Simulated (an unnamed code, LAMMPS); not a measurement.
# Gaps and forces of liquid K2CO3 at 1100 K (96 atoms) up the ladder of functionals, part 2 of 2

Wanted: a ladder of functionals for liquid K2CO3 at 1100 K (96 atoms) at one geometry.

unnamed code; Kohn-Sham DFT, PBE, PAW (set soft_2), plane waves.

The cell: 16 C, 48 O and 32 K. The starting topology of bonds comes from the classical model. Only the Γ point is sampled, in a cell whose shortest periodic width is 12 Å.

So far. Step 10 (Functional B3LYP): Forces differ from the reference by 316 meV/Å r.m.s., 14 % of their size; the pressure by -1.3 GPa and the gap by +1.8 eV. Step 11 (Functional PBE0, support functions): Forces differ from the reference by 424 meV/Å r.m.s., 19 % of their size; the pressure by -2.2 GPa and the gap by +2.2 eV. The two runs also began from different starting densities, which bears on cycles and time. Against plane waves with the same functional the forces differ by 6.2 meV/Å r.m.s.

### Step 13. What the reference run shows

The comparisons rest on this run, so its electronic structure is set out here.

Length of the force by element:

```csv
element,coordination,atoms,mean length of the force (eV/Å),spread,least,most
C,all,16,4.57,2.49,1.33,9.40
K,all,32,0.573,0.295,0.176,1.51
O,all,48,3.68,2.88,1.08,13.7
```

Löwdin charges by element (they lack the spilled electrons, 0.056 e an atom on average):

```csv
element,coordination,atoms,mean charge (e),spread,least,most
C,all,16,0.651,0.0245,0.608,0.692
K,all,32,0.844,0.012,0.813,0.868
O,all,48,-0.667,0.0416,-0.758,-0.577
```

Density of states as counts of states in windows of 1 eV (from the Fermi level), total and the larger projections:

```csv
from (eV),to (eV),total,O p,K s,C p,O s,K p
-14,-13,92.6,0.8,0.2,0.1,0.1,91.2
-13,-12,0.5,0.0,0.0,0.0,0.0,0.5
-12,-9,0.0,0.0,0.0,0.0,0.0,0.0
-9,-8,29.2,16.2,0.9,0.2,8.5,0.4
-8,-7,31.0,18.9,0.4,7.4,3.4,0.3
-7,-6,65.8,42.1,0.6,13.9,7.6,0.5
-6,-5,1.9,1.3,0.0,0.2,0.3,0.0
-5,-4,0.0,0.0,0.0,0.0,0.0,0.0
-4,-3,39.5,37.5,0.9,0.1,0.1,0.2
-3,-2,81.9,78.8,1.0,0.2,0.1,0.3
-2,-1,24.6,23.9,0.1,0.0,0.0,0.0
-1,0,13.6,13.3,0.1,0.0,0.0,0.0
0,1,0.4,0.4,0.0,0.0,0.0,0.0
1,2,3.8,0.2,3.0,0.0,0.2,0.0
2,3,12.1,0.9,7.9,0.7,0.6,0.1
3,4,31.7,4.4,12.7,4.4,0.8,0.1
4,5,48.5,5.2,10.8,5.3,0.7,0.1
```

The curve was stored every 0.10 eV, coarse against its broadening of 0.08 eV, so these counts are rough.

With fixed occupations the program's Fermi level is the highest filled level; weight inside the gap is the broadening of levels at its edges.

Between -26 and -14 eV lie 195 more states.

The stored curve holds about 576 of the 640 electrons; the rest, give or take the few that broadening carries across the Fermi level, lie in deeper levels below its range.

The levels nearest the highest filled one (over half full), pooled over k-points and spins:

```csv
level less the highest filled one (eV),occupation
-0.836,2
-0.762,2
-0.723,2
-0.583,2
-0.152,2
0,2
1.31,0
1.97,0
2.19,0
2.54,0
2.66,0
2.84,0
```

Electrostatic potential energy in the ac plane at fractional y = 0.543, with atoms of C and O and K within 0.2 Å of it. With pseudopotentials it is smooth inside the atoms' cores, unlike the true potential.

Values in eV, 13 rows by 16 columns, each cell a mean:
```
  3   4   6   4  -5  -8   3   7   6   7   7   7   7   7   6   5
  6   6  -5   1   2   3   5   5   4   4   6 -11 -30  -1   6   6
  8   7  -9 -36 -12   6   6   3  -3  -3   5   2 -21 -36  -2   8
  8   8   3 -10  -5   5   6   4   1   1   6   7   3  -5   1   8
  7   6   7   6   5   2   4   6   6   7   8   8   7   6   7   7
  7   6   6   6   2  -4   2   2  -2  -7   1   7   1 -13  -3   5
  1  -1 -18  -2   6   5   6 -14 -30 -37 -14   7   2 -13  -3   6
-33 -21 -29  -6   7   8   8   8   6  -2 -23   5   7   5   6   5
  4   4   3   5   7   7   7   7   7   7   7   8   8   7   7   8
  4 -17 -22   0   6   7   7   7   6   5   6   7   6   7   7   7
  3 -25 -31  -2   6  -4 -26   0   4   6   7   5 -31 -16   0  -3
  6   2   1   4   6   2 -11  -5  -8   6   8   8  -3  -3  -3  -8
  6   5   5   4   0  -1   5  -3 -35  -1   8   7   7   7   7   7
```
Columns run along a (12.4 Å; values clipped at the 3rd and 97th percentile), rows up along c (12.4 Å). Atoms in or near the plane, at fractional coordinates: C at (0.59, 0.50), C at (0.15, 0.44), O at (0.04, 0.42), O at (0.79, 0.17), C at (0.22, 0.79), C at (0.83, 0.79), O at (0.76, 0.86), O at (0.39, 0.16), O at (0.52, 0.04), K at (0.12, 0.21).

Valence density in the ac plane at fractional y = 0.543, with atoms of C and O and K within 0.2 Å of it. It is the smooth field of the valence electrons, not physical close to the nuclei.

Ten steps, logarithmic in the rise over the least value, from '0' (0.0 e/Å³) to '9' (6.2 e/Å³), each cell a mean:
```
01110001246653112454310001110000000
11122221234542100111000124543100000
01235653222210000000000247986421000
01246776432100000122211258997643210
00135677664310000234431135677765320
00012467776531000234431012346776421
00001245566531000122210000124565421
00000012233321000000000000001233210
00000000012332100000122210001111100
00000000023443212222345431113442100
00001111123443235665566532135765310
22223443222221258998776431136775311
67656665321000247887777642123443124
89977776421000123444578863111111125
89865555421000001111357753100000025
45432222210000000000123321000000012
11233321000000000000001000000000000
12477753100012110000000001233210000
23689874101245542100000013677532232
33578863102479974321000125899755665
42345531002479975443100024788756887
31011100001245555676420001344434665
10000000012222236899631000011112222
00000000134542135898631000000000000
```
Columns run along a (12.4 Å), rows up along c (12.4 Å). Atoms in or near the plane, at fractional coordinates: C at (0.59, 0.50), C at (0.15, 0.44), O at (0.04, 0.42), O at (0.79, 0.17), C at (0.22, 0.79), C at (0.83, 0.79), O at (0.76, 0.86), O at (0.39, 0.16), O at (0.52, 0.04), K at (0.12, 0.21).

Mean Löwdin charges: C +0.65, K +0.84, O -0.67 e (they miss 0.84 % of the electrons, so they add up to more than the cell's charge). The largest share in the top eV of filled states is O p (99 % of the projected weight), and in the lowest eV of empty states K s (84 % of the projected weight).

### Step 14. Distances and neighbours

These statistics describe the geometry on which the runs were made.

Density 1.93 g/cm³, 19.84 Å³ an atom.

Pair distribution functions g(r), in bins of 0.2 Å:

```csv
r (Å),total,O-O,O-K,O-C,K-K,K-C,C-C
1.10,0.48,0.00,0.00,2.86,0.00,0.00,0.00
1.30,4.31,0.00,0.00,25.85,0.00,0.00,0.00
1.50,0.08,0.00,0.00,0.45,0.00,0.00,0.00
1.70,0.00,0.00,0.00,0.00,0.00,0.00,0.00
1.90,0.00,0.00,0.00,0.00,0.00,0.00,0.00
2.10,0.90,3.60,0.00,0.00,0.00,0.00,0.00
2.30,0.70,2.83,0.00,0.00,0.00,0.00,0.00
2.50,0.44,0.11,1.24,0.00,0.00,0.00,0.00
2.70,1.11,0.09,3.15,0.00,0.19,0.20,0.00
2.90,1.27,0.00,3.17,0.00,0.17,1.76,0.00
3.10,1.02,0.20,1.94,0.00,0.63,2.31,0.00
3.30,0.99,0.12,1.23,0.19,1.23,3.40,0.00
3.50,0.95,0.75,1.12,0.08,1.31,2.06,0.00
3.70,0.97,1.10,0.65,0.29,1.60,2.28,0.00
3.90,1.03,0.99,0.71,0.64,1.47,2.35,0.37
4.10,0.89,0.98,0.67,0.65,1.12,1.60,0.37
4.30,1.08,0.81,1.33,1.33,1.20,0.56,0.62
4.50,1.04,1.00,0.97,1.52,1.10,0.58,0.88
4.70,1.21,1.31,1.16,1.87,0.88,0.14,2.38
4.90,0.96,1.19,0.70,1.52,0.87,0.37,1.48
5.10,0.95,1.17,0.68,1.52,0.96,0.34,1.14
5.30,0.94,1.33,0.76,1.09,0.89,0.16,2.10
5.50,1.02,1.56,0.64,1.07,1.17,0.39,2.33
5.70,1.14,1.50,0.88,1.46,1.00,0.50,2.38
5.90,0.91,1.12,0.72,0.97,1.23,0.59,0.86
6.10,1.01,0.80,1.02,1.22,1.11,1.06,0.80
```

Bonds by pair of elements; cutoffs follow the first minimum of g(r), held within bounds set by covalent radii, and pairs that aren't listed don't count as bonded:

```csv
pair A-B,cutoff (Å),bonds,mean length (Å),spread (Å),shortest (Å),B about A,A about B
O-K,3.38,181,2.92,0.233,2.46,3.77,5.66
O-C,1.73,48,1.28,0.055,1.15,1,3
```

The cutoff for O-K falls short of the minimum of g(r), so counts run low and odd coordinations can be artefacts.

How many atoms have how many bonded neighbours:

```csv
element,mean,2,3,4,5,6,7,8
C,3,0,16,0,0,0,0,0
K,5.66,1,3,3,5,10,7,3
O,4.77,0,2,18,18,9,1,0
```

First main peaks of g(r), for some of the pairs, lie near 2.2 Å (O-O), 2.8 Å (O-K), 1.3 Å (O-C), 3.8 Å (K-K) and 3.3 Å (K-C).

Local excerpt of 14 atoms (numbers count through the whole input) about O44, which bears the longest force; x, y, z are measured from there.

```csv
atom,x,y,z,distance (Å),bonds,Löwdin charge (e),Fx,Fy,Fz (eV/Å)
O44,0.00,0.00,0.00,0.00,6,-0.61,9.96,8.12,-4.76
C41,-0.83,-0.63,0.48,1.15,3,0.65,-6.88,-5.68,1.77
O43,-0.94,-1.84,0.09,2.07,4,-0.67,-0.78,-2.49,0.78
O42,-1.68,-0.09,1.27,2.11,6,-0.71,-1.70,1.07,2.27
K81,0.65,-1.59,-2.05,2.67,5,0.83,-0.50,-0.46,-0.03
K83,1.18,1.68,-2.00,2.87,5,0.84,0.29,0.25,-0.11
K69,-0.48,2.63,1.14,2.91,7,0.83,0.26,-0.11,0.25
K89,0.38,-1.46,2.81,3.19,7,0.86,0.40,-0.40,0.39
K72,-2.63,1.14,-1.60,3.29,7,0.84,-0.27,-0.07,0.64
K70,3.38,0.26,0.45,3.42,4,0.86,0.35,0.15,-0.19
O36,-0.98,0.40,-3.31,3.48,5,-0.69,-1.18,0.07,0.60
O11,2.66,-0.42,-3.02,4.05,3,-0.62,-12.38,-0.88,-1.02
C33,-1.63,-0.67,-3.75,4.14,3,0.61,-1.70,2.42,-1.79
K88,-2.87,-2.02,2.36,4.23,6,0.84,-0.28,0.02,-0.34
```

The column of bonds counts only the pairs O-K within 3.38 Å, O-C within 1.73 Å; other neighbours, such as metal atoms beside each other in a compound, aren't counted, and periodic images can show an atom twice.

### Step 15. Results

| Property | Result |
| --- | --- |
| free energy per atom | -838.4331 eV/atom |
| pressure | 3.431 GPa |
| r.m.s. force component | 2.28 eV/Å |
| gap (highest filled to lowest empty level) | 1.312 eV |
| wall time of the 9 DFT runs | 4.3 min |

In words: In order of size, the gap is 1.21 eV (LDA), 1.31 eV (PBE), 1.38 eV (PBEsol), 1.88 eV (r2SCAN), 2.75 eV (HSE06), 3.11 eV (B3LYP) and 3.51 eV (PBE0). Among the changes of functional, dispersion, potentials or spin set against this reference that can be judged, functional PBE0 moves the forces most, by 419 meV/Å r.m.s. (18 %). Left aside here: functional HSE06, support functions (422 meV/Å) and functional PBE0, support functions (424 meV/Å). The gap changes by +1.43 eV with HSE06.

Between filled and empty levels lie 1.31 eV (at Γ alone); a semilocal functional tends to put such gaps too low. In a disordered cell it changes from sample to sample and from frame to frame.

Caveats: The force components of 2.3 eV/Å r.m.s. come partly from thermal motion and partly from the difference between the classical potential and DFT. The pressure of 3.4 GPa is that of one thermal frame, in which the classical model's bond lengths enter as well as the volume, without the kinetic term.

Measured cost of this study's runs, whether or not they are used above (K2CO3, 96 atoms), on shared hosts:

| program | run | level | k-mesh | cutoff | hardware | wall time |
| --- | --- | --- | --- | --- | --- | --- |
| unnamed code | SCF and DOS | PBE | 1×1×1 | 420 eV | 1 × NVIDIA H100 80GB HBM3 with 6 threads of AMD EPYC 7R13 (Zen 3) | 3.1 s |
| unnamed code | SCF and DOS | HSE06 | 1×1×1 | 420 eV | 1 × NVIDIA H100 80GB HBM3 with 6 threads of AMD EPYC 7R13 (Zen 3) | 52 s |
| unnamed code | SCF and DOS | r2SCAN | 1×1×1 | 500 eV | 1 × NVIDIA H100 80GB HBM3 with 6 threads of AMD EPYC 7R13 (Zen 3) | 7 s |
| unnamed code | SCF and DOS | LDA | 1×1×1 | 420 eV | 1 × NVIDIA H100 80GB HBM3 with 6 threads of AMD EPYC 7R13 (Zen 3) | 4.6 s |
| unnamed code | SCF and DOS | HSE06, medium-accuracy support functions | 1×1×1 | 464 eV | 1 × NVIDIA H100 80GB HBM3 with 6 threads of AMD EPYC 7R13 (Zen 3) | 25 s |
| unnamed code | SCF and DOS | PBE0 | 1×1×1 | 420 eV | 1 × NVIDIA H100 80GB HBM3 with 6 threads of AMD EPYC 7R13 (Zen 3) | 52 s |
| unnamed code | SCF and DOS | PBEsol | 1×1×1 | 420 eV | 1 × NVIDIA H100 80GB HBM3 with 6 threads of AMD EPYC 7R13 (Zen 3) | 3.2 s |
| unnamed code | SCF and DOS | B3LYP | 1×1×1 | 420 eV | 1 × NVIDIA H100 80GB HBM3 with 6 threads of AMD EPYC 7R13 (Zen 3) | 49 s |
| unnamed code | SCF and DOS | PBE0, medium-accuracy support functions | 1×1×1 | 464 eV | 1 × NVIDIA H100 80GB HBM3 with 6 threads of AMD EPYC 7R13 (Zen 3) | 60 s |

[Logs are printed without paths, hosts, clocks, repeated set-up lines and the standing remarks that a program may print on its own settings, such as how far it seeks lower states.]

[Hosts, paths, dates, database ids (printed as entryN), source tags and the programs' standing remarks are cut or masked in the printed files.]
